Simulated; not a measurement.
**CH2 on Al(100), bridge start, 2x2 cell: photoemission fingerprints**

What would XPS and UPS show for CH2 on Al(100), bridge start, 2x2 cell?

Calculated with an electronic-structure code; DFT, PBE, plane-wave PAW, default files, scalar-relativistic.

### Step 1. Starting point

The cell holds 5 atoms: 5 Al. Cell: a = 2.857 Å, b = 2.857 Å, c = 23.080 Å, α = 90.0°, β = 90.0°, γ = 90.0°. It derives from Al. Vacuum lies along c.

### Step 2. The clean face

The clean face is the reference for what the added atoms change.

input.yaml

```yaml
crystal:
  lattice:
    - [2.856711396, 0.0, 0.0]
    - [0.0, 2.856711396, 0.0]
    - [0.0, 0.0, 23.08]
  atoms:
    - { symbol: Al, position: [0.0, 0.0, 0.675043328] }
    - { symbol: Al, position: [0.5, 0.5, 0.587521664] }
    - { symbol: Al, position: [0.0, 0.0, 0.5] }
    - { symbol: Al, position: [0.5, 0.5, 0.412478336] }
    - { symbol: Al, position: [0.0, 0.0, 0.324956672] }
kpoints:
  mp_grid: { grid: [14, 14, 1] }
scf:
  occupations: { method: fermi_dirac, width: 0.05 }
  n_extra_bands: 12
hamiltonian:
  xc: pbe
  pseudopotentials: { kind: paw }
output:
  forces: true
  write_potential: true
  volumetric_format: []
  dos:
    projected: true
    de: 0.05
    e_range: [-30, 12]
    method: { smearing: { sigma: 0.1, scheme: gaussian } }
efield:
  axis: 3
  dipole_correction: true
relax:
  f_tol: 0.03
  max_steps: 50
  constraints: [{ sites: [2, 3, 4] }]
```

Run with:

```
$ dft run input.yaml --threads 4 --pin off --max-ram 12288MiB --backend cpu --events-out ev --progress --plain --runs-dir out
```

Numbers of over 12 decimals in the logs are rounded to 6 here.

What it wrote:

```text
scf.n_extra_bands = 12 over 8 filled bands (N_el = 15.0): the run solves 20 bands
Engine: dft, x86_64-unknown-linux-gnu
Pseudopotentials: kind: paw
Pseudopotential: Al, paw, valence charge 3, recommended cutoff 420 eV (normal), Al.paw
Functional definition: PBE
  parameter kappa = 0.804
  parameter beta = 0.066725
  exchange = pbe_x(kappa = kappa, mu = beta*pi^2/3)
  correlation = pbe_c(beta = beta)
Crystal: 5 atoms, lattice volume = 188.351 Å³
Basis set: ecut = 420 eV, 3697 PW (Γ), exchange–correlation on 40×40×320 points (8 copies of the dense FFT grid, shifted against one another)
Bands: 20, of which v1, the nominal top of the filled ones, is band 8 counted from 1 (7 counted from 0)
Symmetry: 8 space group operations
k-points: 36 of 196
Non-local potential: Al, projectors of the file, l = 0: 2, l = 1: 2, l = 2: 1
PAW form: soft (Blöchl's): semilocal exchange-correlation on the pseudo side does not see the compensation charge
PAW one-centre angular grid: Al, 110 points (default); XC on 64 Gauss nodes
Initial density: superposition of atomic densities (neutral atoms: chi_scale 0, normalization atom), corrected by the library's trained network
Initial wavefunctions: pseudopotential atomic-orbital guess
Functional: x = pbe(κ = 0.804, μ = 0.219515), c = pbe(β = 0.066725)
SCF iter   1: F=—  HF=-2686.563467 eV  |F-HF|=—  |Δ(HF+E_count)|=         —  Δρ=1.00e-3  dr2=5.78e-3  ethr=1.77e-3  p=0.000 e·Å  D=1.79e-14 V/Å  ΔV_dip=-0.00 eV  dr2_dipole=6.12e-7  V_vac-E_F(+/−)=4.17/4.17 eV  ⟨swp⟩=9.0  Hψ=5499  notcnv=0  defer=48
efield: sawtooth ramp at fractional position 0.9500 (placed from the atoms, in the widest stretch of the axis that holds none; the zero of the levels goes with the place), width 0.1000; the density the first Hamiltonian is built on has a dipole p = 0.000 e·Å; the dipole correction subtracts the counter field D = 1.79e-14 V/Å, which shifts the + side's vacuum level by -0.00 eV against the − side's; the planar-averaged density in the ramp window peaks in size at 1.2e-4 e/Å³
preconditioner: auto → LDOS  [metal: Δε(μ)=0.010 eV  Ē_g=8.641 eV  σ=0.050 eV  W_gap=0.05  n_scr=12 (ndim 8)  ℏωp=10.5 eV  f_vac=0.443  D(μ)=3.04/eV (n_scr^D=12)  β→1.0]
SCF iter   2: F=—  HF=-2686.563273 eV  |F-HF|=—  |Δ(HF+E_count)|=   1.95e-4  Δρ=3.86e-4  dr2=6.46e-4  ethr=3.85e-5  p=-0.000 e·Å  D=-7.05e-7 V/Å  ΔV_dip=0.00 eV  dr2_dipole=4.81e-7  V_vac-E_F(+/−)=4.29/4.29 eV  ⟨swp⟩=2.9  Hψ=1506  notcnv=0  defer=140
SCF iter   3: F=—  HF=-2686.563384 eV  |F-HF|=—  |Δ(HF+E_count)|=   1.11e-4  Δρ=1.05e-4  dr2=1.30e-4  ethr=4.31e-6  p=-0.000 e·Å  D=-2.58e-6 V/Å  ΔV_dip=0.00 eV  dr2_dipole=2.83e-8  V_vac-E_F(+/−)=4.29/4.29 eV  ⟨swp⟩=2.5  Hψ=892  notcnv=0  defer=140
iter 4 did not close the SCF: its close was put off for the readings that it lacked (scf_convergence_deferred on its scf_iter line)
SCF iter   4: F=-2686.563384 eV  HF=-2686.563380 eV  |F-HF|=4.02e-6  |Δ(HF+E_count)|=   3.75e-6  Δρ=3.29e-5  dr2=3.48e-6  ethr=8.69e-7  p=0.000 e·Å  D=7.79e-7 V/Å  ΔV_dip=-0.00 eV  dr2_dipole=1.31e-9  V_vac-E_F(+/−)=4.28/4.28 eV  ⟨swp⟩=2.3  Hψ=771  notcnv=0  defer=139
iter 5 did not close the SCF: its close was put off for the readings that it lacked (scf_convergence_deferred on its scf_iter line)
SCF iter   5: F=-2686.563385 eV  HF=-2686.563385 eV  |F-HF|=2.34e-7  |Δ(HF+E_count)|=   4.92e-6  Δρ=6.50e-6  dr2=1.37e-7  ethr=2.32e-8  p=0.000 e·Å  D=6.65e-8 V/Å  ΔV_dip=-0.00 eV  dr2_dipole=1.15e-10  V_vac-E_F(+/−)=4.28/4.28 eV  ⟨swp⟩=2.5  Hψ=993  notcnv=0  defer=139
SCF iter   6: F=-2686.563385 eV  HF=-2686.563385 eV  |F-HF|=5.95e-9  |Δ(HF+E_count)|=   2.63e-7  Δρ=1.50e-6  dr2=1.34e-8  ethr=9.15e-10  p=0.000 e·Å  D=3.17e-7 V/Å  ΔV_dip=-0.00 eV  dr2_dipole=5.67e-11  V_vac-E_F(+/−)=4.28/4.28 eV  ⟨swp⟩=13.4  Hψ=5195  notcnv=0
SCF 1 converged in 6 iterations: F = -2686.563385 eV  dr2 = 1.34e-8
  greatest PAW one-centre occupation: 0.476 electrons in one spin orbital (limit 2), on the Al atom at site 4 (counted from 0), in its partial waves of l = 0
relax step   1: F+E_penalty+E_count = -2686.56338523 eV  Δ(F+E_penalty+E_count) = +0.000e0 eV  max|allowed force component| = 7.741e-2 eV/Å  Δτ_max = 0.0000 Å  (6 SCF iters, dr2 threshold 2.25e-5 eV, accepted)
Initial density: handed on by an earlier stage of this run
Initial wavefunctions: those handed on with the density
iter 1 solved again at ethr=1.84e-4 eV; its pass at ethr=3.10e-3 eV (dr2=2.76e-2 eV) is discarded
SCF iter   1: F=—  HF=-2686.567429 eV  |F-HF|=—  |Δ(HF+E_count)|=         —  Δρ=9.74e-4  dr2=2.57e-2  ethr=1.84e-4  p=0.000 e·Å  D=3.13e-7 V/Å  ΔV_dip=-0.00 eV  dr2_dipole=6.61e-5  V_vac-E_F(+/−)=4.27/4.27 eV  ⟨swp⟩=2.0  Hψ=3077  notcnv=0  defer=165
efield: sawtooth ramp at fractional position 0.9500 (handed on by an earlier solve), width 0.1000; the density the first Hamiltonian is built on has a dipole p = 0.000 e·Å; the dipole correction subtracts the counter field D = 3.13e-7 V/Å, which shifts the + side's vacuum level by -0.00 eV against the − side's; the planar-averaged density in the ramp window peaks in size at 1.2e-6 e/Å³
preconditioner: auto → LDOS  [metal: Δε(μ)=0.017 eV  Ē_g=8.573 eV  σ=0.050 eV  W_gap=0.08  n_scr=12 (ndim 8)  ℏωp=10.5 eV  f_vac=0.437  D(μ)=3.34/eV (n_scr^D=12)  β→1.0]
SCF iter   2: F=—  HF=-2686.565454 eV  |F-HF|=—  |Δ(HF+E_count)|=   1.98e-3  Δρ=3.57e-4  dr2=1.93e-3  ethr=1.71e-4  p=0.000 e·Å  D=4.79e-4 V/Å  ΔV_dip=-0.01 eV  dr2_dipole=1.66e-4  V_vac-E_F(+/−)=4.28/4.29 eV  ⟨swp⟩=1.7  Hψ=616  notcnv=0  defer=165
SCF iter   3: F=—  HF=-2686.565228 eV  |F-HF|=—  |Δ(HF+E_count)|=   2.26e-4  Δρ=1.48e-4  dr2=2.77e-4  ethr=1.29e-5  p=0.001 e·Å  D=7.01e-4 V/Å  ΔV_dip=-0.02 eV  dr2_dipole=1.55e-5  V_vac-E_F(+/−)=4.27/4.29 eV  ⟨swp⟩=2.0  Hψ=888  notcnv=0  defer=165
SCF iter   4: F=—  HF=-2686.565210 eV  |F-HF|=—  |Δ(HF+E_count)|=   1.75e-5  Δρ=2.12e-5  dr2=3.01e-6  ethr=1.85e-6  p=0.001 e·Å  D=6.05e-4 V/Å  ΔV_dip=-0.01 eV  dr2_dipole=4.41e-8  V_vac-E_F(+/−)=4.27/4.29 eV  ⟨swp⟩=1.6  Hψ=613  notcnv=0  defer=165
SCF iter   5: F=—  HF=-2686.565542 eV  |F-HF|=—  |Δ(HF+E_count)|=   3.31e-4  Δρ=7.79e-6  dr2=4.04e-7  ethr=2.01e-8  p=0.001 e·Å  D=6.04e-4 V/Å  ΔV_dip=-0.01 eV  dr2_dipole=4.13e-8  V_vac-E_F(+/−)=4.27/4.29 eV  ⟨swp⟩=2.1  Hψ=932  notcnv=0  defer=165
SCF iter   6: F=-2686.565542 eV  HF=-2686.565542 eV  |F-HF|=7.30e-9  |Δ(HF+E_count)|=   1.49e-8  Δρ=1.95e-6  dr2=2.69e-8  ethr=6.67e-10  p=0.001 e·Å  D=6.12e-4 V/Å  ΔV_dip=-0.01 eV  dr2_dipole=1.06e-8  V_vac-E_F(+/−)=4.27/4.29 eV  ⟨swp⟩=15.1  Hψ=4861  notcnv=0
SCF 2 converged in 6 iterations: F = -2686.565542 eV  dr2 = 2.69e-8
  greatest PAW one-centre occupation: 0.477 electrons in one spin orbital (limit 2), on the Al atom at site 0 (counted from 0), in its partial waves of l = 0
relax step   2: F+E_penalty+E_count = -2686.56554158 eV  Δ(F+E_penalty+E_count) = -2.156e-3 eV  max|allowed force component| = 2.182e-2 eV/Å  Δτ_max = 0.0635 Å  (6 SCF iters, accepted)
NSCF: frozen V_eff on 36 k-points
the band table was solved once a step of the walk had ended and its energy, with any forces and stress, was formed, with the checks that follow a solve (6160 applications of the Hamiltonian). They found nothing against the state; the energy, forces and stress were not computed again (output.eigenvalues in the input reference)
WARN: The input density's exchange-correlation potential varies sharply where the density is thin. Do not read a vacuum level from v_tot or v_xc, or from such a field of the output density. On a cell that repeats whose density bears no net charge and no dipole along the vacuum's axis use v_es (v_loc + v_h of the components); under efield.dipole_correction with no amplitude use v_es + v_field, which holds any external [...]
SCF converged after 6 iterations
Free energy (F): -2686.565542 eV
Harris-Foulkes:  -2686.565542 eV  (|F-HF|=7.30e-9)
Internal energy: -2686.540505 eV  (E = F + TS)
E sigma→0 (E₀):  -2686.553023 eV
Entropy (-TS):   -0.025036 eV (-5.007 meV/atom)
Fermi energy:    1.121737 eV
Dipole field:    D = 0.000755 V/Å  (p = 0.000786 e·Å, saw-weighted, corrected)
Work function:   Φ+ = 4.2723 eV   Φ− = 4.2897 eV
Levels:          The Fermi level and band energies are counted from a zero that moves with the ramp; work functions are not
--- Per-component energies (eV) ---
  E_band       = -44.783109
  E_kinetic    = 108.490489
  E_local      = -2947.065161  (includes V_loc(G=0)·N_el)
  E_nonlocal   = 52.319272
  E_hartree    = 1450.174432
  E_xc         = -195.653782
  E_vxc        = -140.717444  (∫ρ·V_xc dr)
  E_paw        = -2336.479909  (= ΣΔE_a)
  E_vpaw       = -18.155421  (= ΣTr[D̂ρ^β])
  E_aug_tail   = -0.000011  (compensation charges beyond the density's cutoff)
  E_efield     = 0.000000  (sawtooth field / dipole correction)
  E_vefield    = -0.000208  (∫n·V_field dr)
  E_ewald      = 1181.674163
  E_smearing   = -0.025036  (= −TS)
  E_closure    = 0.000000  (closes the sum)
  Σ components = -2686.565542   (vs F -2686.565542, Δ=0.00e0)
--- Forces (eV/Å), atoms counted from 1 ---
  atom   1  Al    -0.00000000     0.00000000    -0.01418725
  atom   2  Al     0.00000000    -0.00000000     0.02182266
  atom   3  Al     0.00000000     0.00000000     0.08292745
  atom   4  Al    -0.00000000    -0.00000000    -0.00649634
  atom   5  Al    -0.00000000    -0.00000000    -0.08409896
  max |Σ_I F_I| component: 3.24e-5 eV/Å
--- Band table (eV; the first three rows and the last of 36) ---
  k-point 0: bands = [... 4 lower, -2.8504, -0.9852, 2.0760, 4.1664, 5.0401, 6.1710, 6.3111, 6.7111, ... 8 higher]
  k-point 1: bands = [... 4 lower, -2.7607, -0.8995, 2.1603, 4.2520, 5.0173, 5.1425, 5.8641, 6.2814, ... 8 higher]
  k-point 2: bands = [... 4 lower, -2.4922, -0.6429, 2.3760, 3.0957, 3.8695, 4.5609, 5.2711, 5.4119, ... 8 higher]
  k-point 35: bands = [... 4 lower, -0.1533, -0.0682, 0.6085, 0.7750, 0.7750, 1.0606, 2.1221, 2.4564, ... 8 higher]
--- Relaxed structure (2 steps of the walk, 2 accepted, 0 SCFs on fresh bases) ---
  F+E_penalty+E_count = -2686.56554158 eV   max|allowed force component| = 2.182e-2 eV/Å
  atoms:
    - { symbol: Al, position: [4.3180441344299145e-18, 0.0, 0.677794] }
    - { symbol: Al, position: [0.5, 0.5, 0.588761] }
    - { symbol: Al, position: [0.0, 0.0, 0.500000] }
    - { symbol: Al, position: [0.5, 0.5, 0.412478] }
    - { symbol: Al, position: [0.0, 0.0, 0.324957] }
```

Elapsed: 3.7 s, on 4 threads of AMD EPYC 9R14 (Zen 4), shared host; peak memory 0.55 GiB.

Relaxation path:

```csv
step,energy less that of the first step (eV),largest force component (eV/Å)
1,0.0000,0.0774
2,-0.0022,0.0218
```

Forces are held to the 8 operations that the run works with; a distortion that breaks them can't arise in this run.

The atoms that moved most (Å):

```csv
atom,dx,dy,dz,length
Al1,0.000,0.000,0.063,0.063
Al2,0.000,0.000,0.029,0.029
```

Final coordinates:

```xyz
5
Lattice="2.8567 0.0000 0.0000 0.0000 2.8567 0.0000 0.0000 0.0000 23.0800" Properties=species:S:1:pos:R:3
Al    0.0000    0.0000   15.6435
Al    1.4284    1.4284   13.5886
Al    0.0000    0.0000   11.5400
Al    1.4284    1.4284    9.5200
Al    0.0000    0.0000    7.5000
```

Numbers from this step:

| Item | Value |
| --- | --- |
| free energy | -2686.5655 eV |
| energy at zero smearing | -2686.5530 eV |
| smearing term TS | 0.02504 eV |
| Fermi energy | 1.122 eV |
| symmetry operations | 8 |
| zero of energy | Fermi level |
| share of occupied states in no projected shell | 0.015 of the occupied states in the window |
| DOS at the Fermi level | 3.269 states/eV/cell |
| work function, upper face | 4.274 eV |
| work function, lower face | 4.288 eV |

The DOS has structure finer than the step of the table below, so its rows give means over 0.5 eV, whole bins alone (the curve runs from -12.5 to 4.92 eV). Peaks (eV: height): total -1.77: 3.60, 0.03: 3.45, 2.42: 3.85, 3.23: 3.21, 3.83: 3.32, 4.22: 4.66, 4.83: 4.39; Al 3p -1.77: 2.47, 0.03: 2.52, 2.42: 2.37, 3.02: 2.08, 3.83: 2.12, 4.22: 2.83, 4.83: 2.52; Al 3s -6.08: 0.817, -3.17: 0.902, -1.77: 1.06, 0.82: 1.02, 2.42: 1.07, 3.23: 0.856, 4.22: 0.879.

The DOS by E, zero at the Fermi level; means over each step; values in states/eV/cell:

```csv
E (eV),total,Al 3p,Al 3s
-11.5,0,0,0
-11.0,0.0287,0.00541,0.0233
-10.5,0.340,0.111,0.229
-10.0,0.417,0.203,0.213
-9.5,0.649,0.345,0.303
-9.0,0.735,0.436,0.297
-8.5,0.825,0.514,0.309
-8.0,0.919,0.573,0.344
-7.5,1.20,0.769,0.428
-7.0,0.997,0.656,0.338
-6.5,1.06,0.680,0.376
-6.0,1.66,1.07,0.576
-5.5,1.25,0.816,0.427
-5.0,1.69,1.08,0.589
-4.5,1.15,0.768,0.368
-4.0,1.84,1.14,0.679
-3.5,1.77,1.15,0.596
-3.0,1.81,1.20,0.589
-2.5,2.04,1.33,0.667
-2.0,2.20,1.56,0.591
-1.5,1.82,1.31,0.471
-1.0,2.30,1.60,0.632
-0.5,2.30,1.59,0.624
0.0,2.20,1.65,0.464
0.5,1.83,1.17,0.564
1.0,2.74,1.84,0.720
1.5,2.38,1.60,0.593
2.0,2.38,1.60,0.567
2.5,2.97,1.88,0.774
3.0,2.56,1.68,0.562
3.5,2.64,1.63,0.558
4.0,3.43,2.03,0.628
4.5,3.24,1.84,0.510
```

The planar mean, electrostatic potential oscillates, so the rows of the table below give means over windows of 2.02 Å about each position, cut where the curve ends. Its maxima inside the range that stand out by 2 % of the span (Å: eV): 8.5: -2.07, 10.5: -2.07, 12.5: -1.86, 14.6: -1.86. Its minima: 7.5: -5.87, 9.5: -6.07, 11.5: -6.08, 13.6: -6.05, 15.6: -5.87.

From the Fermi level. Table of planar mean, electrostatic potential by z; means over each step:

```csv
z (Å),"planar mean, electrostatic potential (eV)"
1.01,4.29
3.03,4.29
5.05,4.03
7.07,-3.08
9.09,-4.63
11.11,-4.64
13.13,-4.53
15.15,-4.38
17.17,2.00
19.19,4.26
21.21,4.27
```

Recipe: projected DOS times atomic cross section and asymmetry factor (linear light, 0° from the polarisation), occupied states only, Fermi edge at 20 K, a Lorentzian width of 0.05 eV growing by 0.03 eV per eV of binding energy, and a resolution of 0.45 eV. Each atom is damped by exp[−depth/(λ cos θ)], θ = 45° from the normal, λ from the universal curve. Curves are cut 10 eV under the photon energy, above any shell that the free atom's threshold puts out of reach, or at the lower edge of the window: 11.2 eV at 21.2 eV, 12.5 eV at 100 eV, 12.5 eV at 1486.7 eV and 12.5 eV at 8047.8 eV. Matrix elements of the solid and inelastic losses aren't modelled, nor non-dipole terms, which matter above 3 keV.

Share of each shell in the spectrum's area (%), by photon energy:

```csv
shell,21.2 eV,100 eV,1486.7 eV,8047.8 eV
Al 3s,81.8,44.6,87.3,98.0
Al 3p,18.2,55.4,12.7,2.0
```

At the Fermi level the DOS is 3.27 states/eV a cell, and on the broadened curves Al 3p holds 72 % of the total there.

[end of part 1 of 4]

[Logs are printed without paths, hosts, clocks, repeated set-up lines and the standing remarks that a program may print on its own settings, such as how far it seeks lower states.]

[Hosts, paths, dates, database ids (printed as entryN), source tags and the programs' standing remarks are cut or masked in the printed files.]

[Maps of the electrostatic potential energy from the program leave out the sawtooth potential of an applied field or a dipole correction, so their vacuum need not be flat; work functions include it.]
